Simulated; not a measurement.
Computed results, one entry a study.

```
! title: Simulated STM of Nb(321)
! method: plane-wave DFT, PBE-D3(BJ), built-in PAW; Tersoff-Hamann images (and 3 further levels or steps)
! program: unnamed code
! settings of one run: cutoff 420 eV, 22×10×1 k-mesh, Fermi-Dirac occupations, smearing width 0.05 eV, surface Nb(321), biases (-0.2, -0.7, -1.5, 0.2, 0.7, 1.5) V, heights (3.5) Å, PAW set soft 2
! cost: 6 runs, 17 min in all on 4 threads of Intel Xeon Platinum 8375C at 2.90GHz (Ice Lake), shared host (the runs of this entry)
! notes: The program’s warnings: xc potential rough in thin density. The in-plane cell was held at the value typed in, not relaxed. Spin-orbit coupling is left out.
! work function: 4.03 eV
! filled states, sample bias -0.2 V, setpoint the mean density at 3.5 Å: corrugation 1.1 Å, highest 1.2 Å off the nearest upper atom (Nb)
! filled states, sample bias -0.7 V, setpoint the mean density at 3.5 Å: corrugation 0.90 Å, highest 0.9 Å off the nearest upper atom (Nb)
! filled states, sample bias -1.5 V, setpoint the mean density at 3.5 Å: corrugation 0.71 Å, highest 1.1 Å off the nearest upper atom (Nb)
! empty states, sample bias +0.2 V, setpoint the mean density at 3.5 Å: corrugation 0.99 Å, highest 1.2 Å off the nearest upper atom (Nb)
! empty states, sample bias +0.7 V, setpoint the mean density at 3.5 Å: corrugation 1.0 Å, highest 0.8 Å off the nearest upper atom (Nb)
! empty states, sample bias +1.5 V, setpoint the mean density at 3.5 Å: corrugation 1.1 Å, highest 1.2 Å off the nearest upper atom (Nb)
CELL_PARAMETERS angstrom
2.85788 0.00000 0.00000
-0.95263 7.12881 0.00000
0.00000 0.00000 25.81962
ATOMIC_POSITIONS crystal
Nb 0.64286 0.92857 0.32921
Nb 0.85714 0.57143 0.36337
Nb 0.07143 0.21429 0.39752
Nb 0.29202 0.85748 0.42671
Nb 0.49875 0.50008 0.46180
Nb 0.72260 0.14084 0.49620
Nb 0.95050 0.79018 0.52953
Nb 0.15728 0.43283 0.56129
Nb 0.38299 0.07230 0.59727
Nb 0.59673 0.71260 0.62939
Nb 0.81106 0.37213 0.65554
```

[Logs are printed without paths, hosts, clocks, repeated set-up lines and the standing remarks that a program may print on its own settings, such as how far it seeks lower states.]

[Hosts, paths, dates, database ids (printed as entryN), source tags and the programs' standing remarks are cut or masked in the printed files.]
